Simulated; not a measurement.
# Calculated records

```json
{"subject": "(AlP)1(GaAs)3 [001] superlattice, started as zinc blende: from the cell to its phonons", "lattice_ang": [[2.7804, 2.7804, 0.0], [-2.7802, 2.7802, -0.0], [0.0, -0.0, 11.1047]], "atoms": [["Al", 1.0, 0.0, 0.0064], ["As", 1.0, 0.5, 0.3711], ["As", 0.5, 0.0, 0.6247], ["As", 1.0, 0.5, 0.8788], ["Ga", 0.5, 0.5, 0.2441], ["Ga", 0.0, 1.0, 0.4978], ["Ga", 0.5, 0.5, 0.7517], ["P", 0.5, 0.0, 0.1254]], "method": "DFT LDA, scalar-relativistic, plane waves, PAW", "program": "unnamed code", "settings_of_one_run": "cutoff 420 eV, 8×8×2 k-mesh, fixed occupations", "cost": "4 runs, 18 min in all on 8 threads of Intel Xeon Platinum 8488C (Sapphire Rapids), shared host (the runs of this entry)", "notes": "The structure was built from a prototype and need not be the compound’s stable phase. The program’s warnings: field response mesh resolution. With the field response the log warns that the k mesh is coarse for the force constants too, so the frequencies may not be converged. The starting cell was built on a prototype and not taken from a measurement, so the phase need not exist. With the macroscopic field of the longitudinal modes the top of the zone-centre spectrum lies at 429 cm⁻¹, against 420 cm⁻¹ without it. Averaged over orientations, the strongest Raman line at 532 nm and 300 K is at 276 cm⁻¹, among the modes without the field; their longitudinal partners can be Raman active too. The tensors are the static, non-resonant ones, while 532 nm light (2.33 eV) lies above the computed gap. These are harmonic frequencies at zero temperature: anharmonic shifts, linewidths and thermal expansion are left out.", "results": {"space_group_after_relaxation_within_0p01_a": "Pmm2", "volume_per_atom": "21.5 Å³", "gap_on_the_k_mesh": "1.00 eV", "highest_optical_mode_at_the_zone_centre_no_lo_to_term": "420 cm⁻¹", "top_of_the_zone_centre_spectrum_with_the_field": "429 cm⁻¹", "lowest_optical_zone_centre_mode": "68.5 cm⁻¹", "mean_high_frequency_dielectric_constant": "11.8", "mean_static_dielectric_constant": "13.7", "largest_born_charge_third_of_the_trace": "-2.40 e", "imaginary_modes_at_gamma_the_only_wavevector_solved": "none"}}
```

[Logs are printed without paths, hosts, clocks, repeated set-up lines and the standing remarks that a program may print on its own settings, such as how far it seeks lower states.]

[Hosts, paths, dates, database ids (printed as entryN), source tags and the programs' standing remarks are cut or masked in the printed files.]
